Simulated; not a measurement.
# C(111) with F on 25 % of the top atoms and H on the rest: bands and core levels, part 2 of 2

What would XPS and angle-resolved spectra of C(111) with F on 25 % of the top atoms and H on the rest look like?

DFT, PBE, plane-wave PAW, default files, scalar-relativistic.

So far, gap on the k-mesh (eV): step 2 (relaxation) 2.89.

### Step 3. Layer-resolved bands, DOS and potential (continued)

The intensity has structure finer than the step of the table below, so its rows give means over 1 eV, whole bins alone (the curve runs from -27.0 to 1.38 eV). Peaks (eV: height): F K -8.2: 63.2, -6.4: 61.1, -4.4: 99.7; F K, E along x -6.3: 69.3, -4.4: 146; F K, E along y -6.3: 69.3, -4.4: 146; F K, E along z -10.2: 35.3, -8.2: 155, -6.6: 54.3; C K -7.5: 66.1, -5.7: 84.7, -4.4: 99.9, -3.4: 81.2.

Shapes are the site's partial DOS without matrix elements, which overweights lines from ligand s bands. Intensity against emission energy less the core level's binding energy, zero at the valence-band maximum; means over each step; 7 of 8 lines; values in % of the unpolarised maximum:

```
emission energy less the core level's binding energy (eV)     F K  F K, E along x  F K, E along y  F K, E along z     C K  C K, E along x  C K, E along y
                                                      -26   0.245          0.0317          0.0317           0.673   0.123          0.0579          0.0579
                                                      -25    2.03          0.0350          0.0350            6.03    1.89           0.518           0.518
                                                      -24   0.119          0.0389          0.0389           0.280  0.0756          0.0562          0.0562
                                                      -23  0.0655          0.0435          0.0435           0.109  0.0662          0.0627          0.0627
                                                      -22  0.0627          0.0491          0.0491          0.0900  0.0831          0.0823          0.0823
                                                      -21  0.0714          0.0560          0.0560           0.102   0.189           0.157           0.157
                                                      -20   0.114          0.0682          0.0682           0.207    2.15            2.01            2.01
                                                      -19   0.195          0.0883          0.0883           0.408    4.56            4.69            4.69
                                                      -18   0.354           0.133           0.133           0.796    8.33            8.58            8.58
                                                      -17   0.511           0.189           0.189            1.15    10.3            11.6            11.6
                                                      -16   0.948           0.304           0.304            2.24    14.8            15.8            15.8
                                                      -15    1.32           0.438           0.438            3.09    15.2            17.0            17.0
                                                      -14    1.64           0.525           0.525            3.88    13.7            15.8            15.8
                                                      -13    2.25           0.516           0.516            5.71    14.0            17.0            17.0
                                                      -12    3.25            1.11            1.11            7.52    21.8            25.6            25.6
                                                      -11    7.46            2.15            2.15            18.1    36.7            33.1            33.1
                                                      -10    9.16            2.76            2.76            22.0    28.6            26.1            26.1
                                                       -9    15.2            4.76            4.76            36.2    21.9            24.4            24.4
                                                       -8    46.4            17.2            17.2             105    59.6            51.6            51.6
                                                       -7    33.3            29.0            29.0            42.0    55.9            53.6            53.6
                                                       -6    47.8            55.6            55.6            32.1    75.9            76.6            76.6
                                                       -5    74.4             102             102            20.2    83.4            78.1            78.1
                                                       -4    82.8             122             122            4.83    82.8            79.6            79.6
                                                       -3    38.4            55.0            55.0            5.02    75.4            77.3            77.3
                                                       -2    11.3            14.3            14.3            5.36    51.8            49.9            49.9
                                                       -1    3.16            3.57            3.57            2.34    22.7            26.8            26.8
                                                        0   0.813            1.06            1.06           0.315    5.05            7.20            7.20
```

Recipe: projected DOS times atomic cross section and asymmetry factor (unpolarised light, 60° from the beam), occupied states only, Fermi edge at 20 K, a Lorentzian width of 0.1 eV growing by 0 eV per eV of binding energy, and a resolution of 0.2 eV. Each atom is damped by exp[−depth/(λ cos θ)], θ = 0° from the normal, λ from the universal curve. Curves are cut 10 eV under the photon energy, above any shell that the free atom's threshold puts out of reach, or at the lower edge of the window: 11.2 eV at 21.2 eV, 27 eV at 40.8 eV, 27 eV at 60 eV, 27 eV at 1486.7 eV and 27 eV at 5950 eV. Matrix elements of the solid and inelastic losses aren't modelled, nor non-dipole terms, which matter above 3 keV.

Share of each shell in the spectrum's area (%), by photon energy:

```
shell  21.2 eV  40.8 eV  60 eV  1486.7 eV  5950 eV
 F 2s      0.0      1.0    3.0       26.6     33.2
 F 2p      7.2     19.0   25.8        6.4      2.0
 H 1s      5.1      2.2    1.4        0.2      0.1
 C 2s      2.3     13.7   19.0       61.4     63.3
 C 2p     85.4     64.1   50.9        5.6      1.4
```

Regions along c: top from 11.8 to 18.1 Å, middle from 9.2 to 11.8 Å, bottom from 3.0 to 9.2 Å.

States with weight above 0.08 nearest the zero at K of the zone, within the window kept, -6.5 to 7.3 eV (levels that the program groups as degenerate share a row):

```
E (eV)  weight, total  weight, top  weight, middle  weight, bottom
 -5.11           0.40         0.05            0.19            0.15
 -4.98           0.66         0.01            0.08            0.56
 -4.88           0.54         0.05            0.28            0.21
 -4.87           0.38         0.13            0.22            0.03
 -4.80           0.10         0.01            0.02            0.07
 -4.43           0.30         0.12            0.15            0.02
 -4.39           0.14         0.08            0.04            0.02
 -4.30           0.46         0.30            0.06            0.09
 -3.47           0.10         0.09            0.01            0.00
 -3.27           0.15         0.12            0.03            0.00
```

States with weight above 0.08 nearest the zero at Γ of the zone, within the window kept, -6.5 to 7.3 eV (levels that the program groups as degenerate share a row):

| E (eV) | weight, total | weight, top | weight, middle | weight, bottom |
| --- | --- | --- | --- | --- |
| -4.87 | 0.87 | 0.29 | 0.24 | 0.34 |
| -4.77 | 0.11 | 0.11 | 0.00 | 0.00 |
| -3.98 | 0.10 | 0.10 | 0.00 | 0.00 |
| -1.98 | 1.98 | 0.45 | 1.17 | 0.36 |
| -1.46 | 0.94 | 0.26 | 0.38 | 0.31 |
| -1.04 | 1.98 | 0.93 | 0.13 | 0.91 |
| 0.00 | 1.99 | 0.47 | 0.84 | 0.69 |
| 2.89 | 1.00 | 0.02 | 0.04 | 0.85 |
| 4.03 | 0.78 | 0.68 | 0.00 | 0.01 |
| 4.46 | 0.92 | 0.04 | 0.02 | 0.22 |

States with weight above 0.08 nearest the zero at M of the zone, within the window kept, -6.5 to 7.3 eV (levels that the program groups as degenerate share a row):

| E (eV) | weight, total | weight, top | weight, middle | weight, bottom |
| --- | --- | --- | --- | --- |
| -5.37 | 0.33 | 0.07 | 0.19 | 0.07 |
| -5.11 | 0.65 | 0.30 | 0.14 | 0.20 |
| -4.77 | 0.63 | 0.23 | 0.14 | 0.26 |
| -4.17 | 0.33 | 0.16 | 0.02 | 0.16 |
| -3.98 | 0.64 | 0.31 | 0.05 | 0.28 |
| -3.41 | 0.32 | 0.05 | 0.14 | 0.13 |
| -3.02 | 0.66 | 0.18 | 0.28 | 0.20 |
| -2.90 | 0.33 | 0.09 | 0.15 | 0.10 |
| -2.77 | 0.65 | 0.25 | 0.25 | 0.14 |
| 5.22 | 0.21 | 0.11 | 0.08 | 0.02 |

The largest force component on a free atom is 0.001 eV/Å, so the atoms are at rest for these settings too.

### Step 4. Core holes

XPS shifts tell sites apart. Each chosen atom gets a core hole in a self-consistent pass of its own.

Input file input.yaml:

```yaml
crystal:
  lattice:
    - [5.044499777, 0.0, 0.0]
    - [2.5222498885, 4.3686649563, 0.0]
    - [0.0, 0.0, 21.0236689229]
  atoms:
    - { symbol: F_h, position: [0.0, 0.0, 0.6725547361] }
    - { symbol: H, position: [0.4996798953, 0.0006402094, 0.6581028734] }
    - { symbol: H, position: [0.0006402094, 0.4996798953, 0.6581028734] }
    - { symbol: H, position: [0.4996798953, 0.4996798953, 0.6581028734] }
    - { symbol: C_h, position: [0.0, 0.0, 0.6046737968] }
    - { symbol: C, position: [0.4995483414, 0.0009033172, 0.6057007742] }
    - { symbol: C, position: [0.0009033172, 0.4995483414, 0.6057007742] }
    - { symbol: C_h, position: [0.4995483414, 0.4995483414, 0.6057007742] }
    - { symbol: C_h, position: [0.8328056717, 0.3343886567, 0.5821979468] }
    - { symbol: C, position: [0.3333333333, 0.3333333333, 0.5820732285] }
    - { symbol: C, position: [0.8328056717, 0.8328056717, 0.5821979468] }
    - { symbol: C, position: [0.3343886567, 0.8328056717, 0.5821979468] }
    - { symbol: C, position: [0.8335448571, 0.3329102858, 0.5082586976] }
    - { symbol: C, position: [0.3333333333, 0.3333333333, 0.5083104006] }
    - { symbol: C, position: [0.8335448571, 0.8335448571, 0.5082586976] }
    - { symbol: C, position: [0.3329102858, 0.8335448571, 0.5082586976] }
    - { symbol: C_h, position: [0.1667264959, 0.1667264959, 0.4837604609] }
    - { symbol: C, position: [0.6665470082, 0.1667264959, 0.4837604609] }
    - { symbol: C, position: [0.1667264959, 0.6665470082, 0.4837604609] }
    - { symbol: C, position: [0.6666666667, 0.6666666667, 0.4838888492] }
    - { symbol: C, position: [0.1666666667, 0.1666666667, 0.410244859] }
    - { symbol: C, position: [0.6666666667, 0.1666666667, 0.410244859] }
    - { symbol: C, position: [0.1666666667, 0.6666666667, 0.410244859] }
    - { symbol: C, position: [0.6666666667, 0.6666666667, 0.410244859] }
    - { symbol: C, position: [0.0, 0.0, 0.385755694] }
    - { symbol: C, position: [0.5, 0.0, 0.385755694] }
    - { symbol: C, position: [0.0, 0.5, 0.385755694] }
    - { symbol: C, position: [0.5, 0.5, 0.385755694] }
    - { symbol: H, position: [0.0, 0.0, 0.332958059] }
    - { symbol: H, position: [0.5, 0.0, 0.332958059] }
    - { symbol: H, position: [0.0, 0.5, 0.332958059] }
    - { symbol: H, position: [0.5, 0.5, 0.332958059] }
kpoints:
  mp_grid: { grid: [6, 6, 1] }
scf:
  occupations: { method: fermi_dirac, width: 0.02 }
  n_extra_bands: 23
hamiltonian:
  xc: pbe
  pseudopotentials: { kind: paw }
output:
  forces: true
  write_potential: true
  volumetric_format: []
  core_levels:
    shells: { F_h: "1s", C_h: "1s" }
    counted_from: conduction_bottom
    add_spin: false
efield:
  axis: 3
  dipole_correction: true
```

Run with:

```console
> dft run input.yaml --threads 4 --pin off --max-ram 11264MiB --backend cpu --events-out ev --progress --plain --runs-dir out
```

Wall time 5.3 min (4 threads of Arm Neoverse V1, shared host); peak memory 1.4 GiB; 21 min of CPU time.

This step gave:

| Quantity | Value |
| --- | --- |
| symmetry operations | 1 |

Levels are total-energy differences with one electron taken from the core. The electron stays in the lowest empty state, so these are excitation energies, not binding energies. The hole's nearest image is 5.0 Å away, and the holes carry no spin, so absolute levels are rough.

| atom | region | shell | level (eV) | shift (eV) | j lines (eV) | doubts |
| --- | --- | --- | --- | --- | --- | --- |
| F1 | adsorbate | 1s | 686.83 | - | - | - |
| C5 | layer 1 | 1s | 288.02 | +0.65 | - | - |
| C8 | layer 1 | 1s | 287.06 | -0.31 | - | - |
| C9 | layer 2 | 1s | 287.44 | +0.07 | - | - |
| C17 | middle | 1s | 287.37 | +0.00 | - | - |

Shifts count from the last listed atom of each element. With the electron kept in the cell, its attraction to the hole differs by site and enters these shifts.

The C 1s lines of the listed atoms alone (other atoms of the cell aren't counted), as Gaussians 0.5 eV wide, no depth weighting. The intensity by C 1s level; read off at these points:

```csv
C 1s level (eV),intensity (%)
286.00,1.6e-4
286.20,0.0115
286.40,0.337
286.60,4.13
286.80,21.8
287.00,55.9
287.20,89.0
287.35,100.0
287.40,98.1
287.60,64.7
287.80,41.2
288.00,44.9
288.20,30.6
288.40,8.91
288.60,1.07
288.80,0.0534
289.00,0.00110
```

### Step 5. What came out

| Quantity | Value |
| --- | --- |
| ionisation potential | 5.03 eV (upper face; lower face 3.69 eV) |
| electron affinity (Kohn–Sham) | 2.14 eV (slab's lowest empty level against the upper vacuum) |
| C core shifts among the listed atoms, from the last listed one | -0.31 to +0.65 eV |

What this shows: The valence top of C(111) with F on 25 % of the top atoms and H on the rest lies 5.03 eV (upper face; lower face 3.69 eV) below the vacuum and the lowest empty level 2.14 eV below the vacuum of the upper face. That empty level sits on the lower face (86 % of its weight), so it is a surface level and no edge of the bulk's conduction band; it lies 0.80 eV below the vacuum of that face. No level with weight over 0.3 between −3.0 and 3.0 eV at the labelled points has over 60 % of its weight in the top region and under 6 % in the middle, the test used here for a surface state; levels near these limits can still be surface states of a thicker slab. The upper face's value lies 1.34 eV above that of the hydrogen-covered lower face; the difference is the dipole step of the groups. Core shifts: C -0.31 to +0.65 eV. Among the sites run, the most bound C 1s level is that of C5 (layer 1), bonded to 3 C and 1 F; the least bound, 0.96 eV shallower, that of C8 (layer 1), bonded to 3 C and 1 H. That is the order that electronegative neighbours give as a rule, though screening of the hole enters too. These are excitation energies with the electron kept in the cell, so its attraction to the hole, which differs by site, enters the order. At 21.2 eV the valence spectrum has its highest listed peaks within 10.8 eV at 2.8 eV (C 2p), 3.4 eV (C 2p), 4.4 eV (C 2p), 4.8 eV (C 2p) and 5.6 eV (C 2p). At 1486.7 eV the valence spectrum has its highest listed peaks within 26.6 eV at 10.9 eV (C 2s), 14.6 eV (C 2s), 15.5 eV (C 2s), 15.9 eV (C 2s) and 25.1 eV (F 2s). The shell named is the one with most of the intensity, cross sections included, not always the one with most states there. The slab's own atoms span 4.6 Å, so bulk bands appear as a few quantum-well levels, and states of the two faces can mix. The affinity uses the Kohn–Sham gap, which is too small, so the true affinity is lower and the true ionisation potential usually higher.

[Logs are printed without paths, hosts, clocks, repeated set-up lines and the standing remarks that a program may print on its own settings, such as how far it seeks lower states.]

[Hosts, paths, dates, database ids (printed as entryN), source tags and the programs' standing remarks are cut or masked in the printed files.]

[Maps of the electrostatic potential energy from the program leave out the sawtooth potential of an applied field or a dipole correction, so their vacuum need not be flat; work functions include it.]
